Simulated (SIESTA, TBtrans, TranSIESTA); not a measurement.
# Transport through Pb(111) with the stacking steps - + - + -, part 2 of 5

Aim: how much does the transmission of Pb(111) with the stacking steps - + - + - hang on the level of theory, and what does each level cost? The current runs along the third cell vector; the first and last atoms are layers of the leads.

SIESTA 5.4.2, TranSIESTA 5.4.2 and TBtrans 5.4.2; PBE, numerical atomic orbitals (DZP), PseudoDojo norm-conserving files converted to PSML; other levels are named step by step (the session's first sound run).

So far. Step 2 (Bulk run of the lead): SIESTA lists orbital radii in bohr. The longest on the lead's atoms, 7.64 bohr, is 4.04 Å, so two such orbitals overlap up to 8.09 Å; the nearest atoms of layers two apart are 11.80 Å apart. The projectors of the pseudopotentials let the Hamiltonian reach a little farther than the overlap. Step 3 (Self-consistent junction, 0 V, case PBE, DZP): The open region is not held to a fixed charge; it ends 0.0036 electron over neutrality, which is small.

### 4. T(E) at 0 V, case PBE, DZP

This step: PBE, numerical atomic orbitals (DZP), PseudoDojo norm-conserving files converted to PSML; open system by non-equilibrium Green functions (TBtrans 5.4.2).

With the Hamiltonian fixed, the transmission follows on an energy grid along the real axis; no further self-consistency is needed.

File TBT.fdf:

```
TS.Voltage 0 eV
%block TBT.k
  14 0 0 0.0
  0 14 0 0.0
  0 0 1 0.0
%endblock TBT.k
%block TBT.Contour.line
  from -1.02 eV to 1.02 eV
  delta 0.04 eV
  method mid-rule
%endblock TBT.Contour.line
TBT.T.Bulk true
TBT.DOS.Gf true
TBT.T.Eig 0
TBT.Elecs.Eta 0.0001 eV
%include DEV.fdf
```

The run is started by

```console
$ OMP_NUM_THREADS=1 mpirun -n 2 tbtrans TBT.fdf > dzp.tbt0.out
```

The log of the run:

```text
[set-up: chosen lines alone; mixer, timer, moment and ruler lines and repeats of a warning are left out throughout]
                           *  WELCOME TO TBtrans  *
reinit: Reading from file TBT.fdf
reinit: System Label: DEV
tbt: Number of transport k-points = 100
tbt: Electronic temperature (reference)             =  300.0000 K
tbt: No applied bias
tbt:           >> Electrodes <<
tbt: >> Left
tbt:   Chemical shift                               =    0.000000 eV
tbt:   Electronic temperature                       =  300.000000 K
tbt:   Electrode self-energy imaginary Eta          =  0.1000E-03 eV
tbt: >> Right
tbt:   Chemical shift                               =    0.000000 eV
tbt:   Electronic temperature                       =  300.000000 K
tbt:   Electrode self-energy imaginary Eta          =  0.1000E-03 eV
ts:              >> TBtrans contour <<
 Left principal cell is perfect!
 Right principal cell is perfect!
Region (12): [A]-device
  [ 4 -- 15 ]
  [ 1 -- 3 ]
  [ 4 -- 5 ]
  [ 16 -- 18 ]
  [ 14 -- 15 ]
Region (7): [TRI] device region
tbt: [memory] sum of electrode and sparse: 6.503 MB
tbt: Estimated file size of DEV.TBT.nc: 6.370 MB
[...]
Currents (ensure entire Fermi function window):
Left -> Right, V [V] / I [A]:  0.00000     V /  0.00000     A
Left -> Right, V [V] / P [W]:  0.00000     V /  0.00000     W
```

Elapsed: 41 s, on 2 MPI ranks of Intel Xeon Platinum 8375C at 2.90GHz (Ice Lake), shared host; peak memory 0.17 GiB.

Numbers from this step:

```
transmission at the Fermi level : 1.011
open channels of the lead       : 1.229
conductance                     : 1.009 G₀
conductance per area            : 7.13e14 S/m²
```

One spin. Transmission against energy, zero at the Fermi level:

energy (eV), transmission and a bar from the least value:
```
   -1.000       0.94 #####
   -0.920       0.94 #####
   -0.800       0.90 
   -0.720       0.95 ######
   -0.600       0.90 
   -0.520       0.93 ####
   -0.440       0.96 ########
   -0.400       0.98 ##########
   -0.320       0.96 ########
   -0.240       0.98 ##########
   -0.160       1.02 #################
   -0.040       0.95 #######
    0.000       1.01 ###############
    0.040       1.05 ####################
    0.160       1.05 #####################
    0.240       1.08 #########################
    0.280       1.09 #########################
    0.320       1.04 ###################
    0.440       1.10 ###########################
    0.480       1.12 ##############################
    0.520       1.10 ###########################
    0.600       1.06 ######################
    0.720       1.03 ##################
    0.800       1.06 #####################
    0.920       1.10 ############################
    1.000       1.11 ############################
```

At the mean Fermi level; k in fractions of b1, b2. Transmission by k, the first 40 of 100 rows:

```csv
k1,k2,weight,t
-0.4286,1.17e-17,0.0102,0.9704
-0.3571,2.10e-17,0.0102,1.435
-0.2857,2.23e-17,0.0102,1.827
-0.2143,5.85e-18,0.0102,0.9994
-0.1429,1.11e-17,0.0102,0.9999
-0.07143,5.57e-18,0.0102,0.9999
0,0,0.005102,0.9999
0.5,-1.85e-17,0.005102,1.30e-9
-0.4286,0.07143,0.0102,0.521
-0.3571,0.07143,0.0102,0.9959
-0.2857,0.07143,0.0102,1.722
-0.2143,0.07143,0.0102,0.8723
-0.1429,0.07143,0.0102,0.9999
-0.07143,0.07143,0.0102,0.9999
0,0.07143,0.0102,0.9999
0.07143,0.07143,0.0102,0.9999
0.1429,0.07143,0.0102,0.9999
0.2143,0.07143,0.0102,0.9999
0.2857,0.07143,0.0102,0.8723
0.3571,0.07143,0.0102,1.722
0.4286,0.07143,0.0102,0.9959
0.5,0.07143,0.0102,0.521
-0.4286,0.1429,0.0102,1.62e-8
-0.3571,0.1429,0.0102,0.9931
-0.2857,0.1429,0.0102,0.9984
-0.2143,0.1429,0.0102,1.387
-0.1429,0.1429,0.0102,0.999
-0.07143,0.1429,0.0102,0.9999
0,0.1429,0.0102,0.9999
0.07143,0.1429,0.0102,0.9999
0.1429,0.1429,0.0102,0.9999
0.2143,0.1429,0.0102,0.9999
0.2857,0.1429,0.0102,0.999
0.3571,0.1429,0.0102,1.387
0.4286,0.1429,0.0102,0.9984
0.5,0.1429,0.0102,0.9931
-0.4286,0.2143,0.0102,1.015
-0.3571,0.2143,0.0102,1.015
-0.2857,0.2143,0.0102,0.6957
-0.2143,0.2143,0.0102,0.9189
```

Mulliken DOS an atom, one spin over height of the atomic layer and energy from the Fermi level.

Ten even steps from '0' (0.174 states/eV) to '9' (0.359 states/eV), each cell a mean:
```
864433446778
765544556767
655455455656
555211255545
799999998767
766655676789
556877865567
458888885463
323333332322
322222222333
333333333345
245577554223
233333333222
123222232121
245333354245
443344334565
664555546787
565777756677
677555477654
112111121110
012599521000
011000011011
```
Columns: height of the atomic layer (Å) from 10.2 to 42.1; rows upwards: energy from the Fermi level (eV) from -1 to 1.

One spin. The open channels of the lead by energy, zero at the Fermi level:

```
energy (eV)  open channels of the lead
     -1.000                       1.05
     -0.960                       1.05
     -0.880                       1.05
     -0.840                       1.05
     -0.800                       1.05
     -0.720                       1.14
     -0.680                       1.20
     -0.640                       1.23
     -0.560                       1.29
     -0.520                       1.29
     -0.440                       1.26
     -0.400                       1.26
     -0.360                       1.26
     -0.280                       1.11
     -0.240                       1.17
     -0.200                       1.17
     -0.120                       1.23
     -0.080                       1.23
     -0.040                       1.23
      0.000                       1.23
      0.040                       1.29
      0.080                       1.29
      0.120                       1.26
      0.200                       1.26
      0.240                       1.26
      0.280                       1.26
      0.360                       1.35
      0.400                       1.35
      0.440                       1.38
      0.520                       1.44
      0.560                       1.44
      0.640                       1.38
      0.680                       1.32
      0.720                       1.32
      0.800                       1.41
      0.840                       1.41
      0.880                       1.47
      0.960                       1.54
      1.000                       1.54
```

One spin; device region. Density of states, device against energy, zero at the Fermi level; read off at these points:

```
energy (eV)  density of states, device (states/eV)
     -1.000                                   2.29
     -0.920                                   2.31
     -0.880                                   3.49
     -0.800                                   2.48
     -0.720                                   3.44
     -0.640                                   3.66
     -0.600                                   3.59
     -0.520                                   3.51
     -0.440                                   3.09
     -0.360                                   2.98
     -0.320                                   3.04
     -0.240                                   2.59
     -0.160                                   2.66
     -0.120                                   2.99
     -0.040                                   3.50
      0.000                                   3.10
      0.040                                   2.87
      0.120                                   2.69
      0.160                                   2.75
      0.240                                   2.70
      0.320                                   3.96
      0.360                                   3.63
      0.440                                   3.42
      0.520                                   3.89
      0.600                                   4.94
      0.640                                   3.16
      0.720                                   3.23
      0.800                                   3.13
      0.880                                   3.22
      0.920                                   4.11
      1.000                                   3.22
```

The conductance is 1.01 G0. By hand: With G0 = 2e²/h = 77.48 µS, G = 1.01 × 77.48 µS = 78.2 µS, a resistance of 12.8 kΩ a cell. Per area that is a resistance of 0.00140 Ω µm², or 0.269 fΩ m² once the contact resistance of the lead's 1.248 channels (thermal mean) is taken off.

### 5. The junction at zero bias, case basis SZP

This step: PBE, numerical atomic orbitals (SZP), PseudoDojo norm-conserving files converted to PSML; open system by non-equilibrium Green functions (TranSIESTA 5.4.2).

Changed here: basis SZP. A smaller basis is cheaper as a rule and a larger one more complete; the conductance shows what that is worth. The electrode was run again at this level first.

File DEV.fdf:

```
SystemLabel DEV
NumberOfAtoms 18
NumberOfSpecies 1
%block ChemicalSpeciesLabel
  1 82 Pb
%endblock ChemicalSpeciesLabel
LatticeConstant 1.0 Ang
%block LatticeVectors
  3.556747 0.000000 0.000000
  1.778374 3.080233 0.000000
  0.000000 0.000000 52.273293
%endblock LatticeVectors
AtomicCoordinatesFormat Ang
%block AtomicCoordinatesAndAtomicSpecies
  0.000000 0.000000 1.452036 1
  1.778374 1.026744 4.356108 1
  3.556747 2.053489 7.260180 1
  0.000000 0.000000 10.164251 1
  1.778374 1.026744 13.068323 1
  3.556747 2.053489 15.972395 1
  1.778374 1.026744 18.876467 1
  3.556747 2.053489 21.780539 1
  1.778374 1.026744 24.684611 1
  3.556747 2.053489 27.588683 1
  1.778374 1.026744 30.492754 1
  3.556747 2.053489 33.396826 1
  0.000000 0.000000 36.300898 1
  1.778374 1.026744 39.204970 1
  3.556747 2.053489 42.109042 1
  0.000000 0.000000 45.013114 1
  1.778374 1.026744 47.917186 1
  3.556747 2.053489 50.821257 1
%endblock AtomicCoordinatesAndAtomicSpecies
XC.Functional GGA
XC.Authors PBE
PAO.BasisSize SZP
PAO.EnergyShift 0.01 Ry
PAO.SplitNorm 0.15
Mesh.Cutoff 250 Ry
ElectronicTemperature 300 K
Spin non-polarized
MaxSCFIterations 200
SCF.MustConverge true
SCF.DM.Tolerance 0.002
SCF.H.Tolerance 0.03 eV
TS.SCF.DM.Tolerance 0.0001
TS.SCF.H.Tolerance 2.205e-04 Ry
SCF.Mixer.Method Pulay
SCF.Mixer.Weight 0.05
SCF.Mixer.History 10
WriteMullikenPop 1
%block kgrid.MonkhorstPack
  8 0 0 0.0
  0 8 0 0.0
  0 0 2 0.0
%endblock kgrid.MonkhorstPack
%block TS.Elecs
  Left
  Right
%endblock TS.Elecs
%block TS.Elec.Left
  HS ELEC.TSHS
  chemical-potential Left
  semi-inf-direction -A3
  electrode-position 1
  bulk true
  Eta 0.0001 eV
  Out-of-core true
  tbt.Out-of-core false
%endblock TS.Elec.Left
%block TS.Elec.Right
  HS ELEC.TSHS
  chemical-potential Right
  semi-inf-direction +A3
  electrode-position end -1
  bulk true
  Eta 0.0001 eV
  Out-of-core true
  tbt.Out-of-core false
%endblock TS.Elec.Right
%block TS.ChemPots
  Left
  Right
%endblock TS.ChemPots
%block TS.ChemPot.Left
  mu V/2
  contour.eq
    begin
      C-Left
      T-Left
    end
%endblock TS.ChemPot.Left
%block TS.Contour.C-Left
  part circle
  from -40.0 eV + V/2 to -10 kT + V/2
  points 25
  method g-legendre
%endblock TS.Contour.C-Left
%block TS.Contour.T-Left
  part tail
  from prev to inf
  points 10
  method g-fermi
%endblock TS.Contour.T-Left
%block TS.ChemPot.Right
  mu -V/2
  contour.eq
    begin
      C-Right
      T-Right
    end
%endblock TS.ChemPot.Right
%block TS.Contour.C-Right
  part circle
  from -40.0 eV - V/2 to -10 kT - V/2
  points 25
  method g-legendre
%endblock TS.Contour.C-Right
%block TS.Contour.T-Right
  part tail
  from prev to inf
  points 10
  method g-fermi
%endblock TS.Contour.T-Right
TS.Elecs.Neglect.Principal true
TS.Contours.Eq.Pole 2.5 eV
%block TS.Contours.nEq
  neq
%endblock TS.Contours.nEq
%block TS.Contour.nEq.neq
  part line
  from -|V|/2 - 5 kT to |V|/2 + 5 kT
  delta 0.02 eV
  method mid-rule
%endblock TS.Contour.nEq.neq
Diag.ParallelOverK true
SaveElectrostaticPotential true
DM.UseSaveDM true
SolutionMethod transiesta
TS.Voltage 0 eV
TS.SCF.dQ.Converge false
TS.Contours.nEq.Eta 0.005 eV
```

The run is started by

```console
$ OMP_NUM_THREADS=1 mpirun -n 2 siesta DEV.fdf > szp.scf0.out
```

The log of the run:

```text
[...]
initatomlists: Number of atoms, orbitals, and projectors:     18   252   324
siesta: k-grid: Number of k-points = 77
ts: Voltage                                         =    0.0000 Volts
Attempting to read DM, EDM from TSDE file... Failed...
Attempting to read DM from file... Failed...
InitMesh: MESH = 30 x 30 x 500 = 450000
[...]
iscf     Eharris(eV)        E_KS(eV)     FreeEng(eV)     dDmax    Ef(eV) dHmax(eV)
[...]
ts-scf:   10   -37728.086186   -37728.060590   -37728.060590  0.000270 -3.634429  0.071199
[...]
ts-scf:   12   -37728.054334   -37728.046704   -37728.046704  0.000076 -3.634429  0.008485
ts-q:   167.576    41.574     0.427    41.574     0.426  0.326E-02
ts-scf:   13   -37728.049147   -37728.047873   -37728.047873  0.000015 -3.634429  0.002688
[...]
SCF Convergence by DM+H criterion
max |DM_out - DM_in|         :     0.0000145617
max |H_out - H_in|      (eV) :     0.0026883013
     Q(TS) - Q(dev)          :     0.0032599864
SCF cycle converged after 13 iterations
Total charge                  [Q]  :    252.00326
Excess charge                [dQ]  :  3.25999E-03
siesta:         Total =  -34457.480080
siesta:         Fermi =      -3.634429
Job completed
```

It took 1.8 min on 2 MPI ranks; peak memory 0.61 GiB.

The open region is not held to a fixed charge; it ends 0.0033 electron over neutrality, which is small.

### 6. T(E) at 0 V, case basis SZP

This step: PBE, numerical atomic orbitals (SZP), PseudoDojo norm-conserving files converted to PSML; open system by non-equilibrium Green functions (TBtrans 5.4.2).

TBT.fdf is that of step 4.

The run is started by

```console
$ OMP_NUM_THREADS=1 mpirun -n 2 tbtrans TBT.fdf > szp.tbt0.out
```

The log of the run:

```text
[set-up: chosen lines alone; mixer, timer, moment and ruler lines and repeats of a warning are left out throughout]
                           *  WELCOME TO TBtrans  *
reinit: Reading from file TBT.fdf
reinit: System Label: DEV
tbt: Number of transport k-points = 100
tbt: Electronic temperature (reference)             =  300.0000 K
tbt: No applied bias
tbt:           >> Electrodes <<
tbt: >> Left
tbt:   Chemical shift                               =    0.000000 eV
tbt:   Electronic temperature                       =  300.000000 K
[...]
tbt:   Electronic temperature                       =  300.000000 K
tbt:   Electrode self-energy imaginary Eta          =  0.1000E-03 eV
ts:              >> TBtrans contour <<
 Left principal cell is perfect!
 Right principal cell is perfect!
Region (12): [A]-device
  [ 4 -- 15 ]
  [ 1 -- 3 ]
  [ 4 -- 5 ]
  [ 16 -- 18 ]
  [ 14 -- 15 ]
Region (7): [TRI] device region
tbt: [memory] sum of electrode and sparse: 3.993 MB
tbt: Estimated file size of DEV.TBT.nc: 4.969 MB
[...]
Currents (ensure entire Fermi function window):
Left -> Right, V [V] / I [A]:  0.00000     V /  0.00000     A
Left -> Right, V [V] / P [W]:  0.00000     V /  0.00000     W
```

Elapsed: 23 s, on 2 MPI ranks; peak memory 0.18 GiB.

One spin. Table of transmission by energy, zero at the Fermi level:

```
energy (eV)  transmission
     -1.000         0.940
     -0.920         0.940
     -0.880         0.940
     -0.800         0.907
     -0.720         0.955
     -0.640         0.862
     -0.600         0.916
     -0.560         0.955
     -0.520         0.933
     -0.440         0.966
     -0.400         0.980
     -0.360         0.979
     -0.320         0.961
     -0.240         0.983
     -0.160          1.03
     -0.120          1.02
     -0.040         0.955
      0.000          1.02
      0.040          1.05
      0.120          1.06
      0.160          1.06
      0.240          1.09
      0.280          1.09
      0.320          1.04
      0.360          1.05
      0.440          1.10
      0.480          1.13
      0.520          1.10
      0.600          1.07
      0.640          1.06
      0.720          1.03
      0.800          1.06
      0.880          1.08
      0.920          1.10
      1.000          1.11
```

The conductance is 1.01 G0, 0.54 % over that of the case PBE, DZP. Per area that is a resistance of 0.00139 Ω µm², or 0.261 fΩ m² once the contact resistance of the lead's 1.248 channels (thermal mean) is taken off.

### 7. Self-consistent junction, 0 V, case functional LDA

This step: LDA, numerical atomic orbitals (DZP), PseudoDojo norm-conserving files converted to PSML; open system by non-equilibrium Green functions (TranSIESTA 5.4.2).

Changed here: functional LDA. The functional moves the levels of the channel against the Fermi level. The electrode was run again at this level first.

DEV.fdf: that of step 5 with these lines changed.

```diff
@@ -33,5 +33,5 @@
 %endblock AtomicCoordinatesAndAtomicSpecies
-XC.Functional GGA
-XC.Authors PBE
-PAO.BasisSize SZP
+XC.Functional LDA
+XC.Authors PW92
+PAO.BasisSize DZP
 PAO.EnergyShift 0.01 Ry
```

The run is started by

```console
$ OMP_NUM_THREADS=1 mpirun -n 2 siesta DEV.fdf > lda.scf0.out
```

The log of the run:

```text
[...]
initatomlists: Number of atoms, orbitals, and projectors:     18   324   324
siesta: k-grid: Number of k-points = 77
ts: Voltage                                         =    0.0000 Volts
Attempting to read DM, EDM from TSDE file... Failed...
Attempting to read DM from file... Failed...
InitMesh: MESH = 30 x 30 x 500 = 450000
[...]
iscf     Eharris(eV)        E_KS(eV)     FreeEng(eV)     dDmax    Ef(eV) dHmax(eV)
[...]
ts-scf:   13   -37677.388376   -37677.400540   -37677.400540  0.000240 -3.939076  0.006042
[...]
ts-scf:   15   -37677.399311   -37677.401437   -37677.401437  0.000092 -3.939076  0.003270
ts-q:   167.451    41.450     0.551    41.451     0.550  0.251E-02
ts-scf:   16   -37677.401792   -37677.401610   -37677.401610  0.000026 -3.939076  0.002481
[...]
SCF Convergence by DM+H criterion
max |DM_out - DM_in|         :     0.0000258637
max |H_out - H_in|      (eV) :     0.0024806729
     Q(TS) - Q(dev)          :     0.0025129749
SCF cycle converged after 16 iterations
Total charge                  [Q]  :    252.00251
Excess charge                [dQ]  :  2.51297E-03
siesta:         Total =  -34399.067770
siesta:         Fermi =      -3.939076
Job completed
```

The job ended after 2.6 min (2 MPI ranks; peak memory 0.68 GiB).

The open region is not held to a fixed charge; it ends 0.0025 electron over neutrality, which is small.

(Continued in part 3 of 5.)

[Logs are printed without paths, hosts, clocks, repeated set-up lines and the standing remarks that a program may print on its own settings, such as how far it seeks lower states.]

[Hosts, paths, dates, database ids (printed as entryN), source tags and the programs' standing remarks are cut or masked in the printed files.]

[The hand estimate by Mott's formula is printed only where it lies within 25 % of the full integral.]
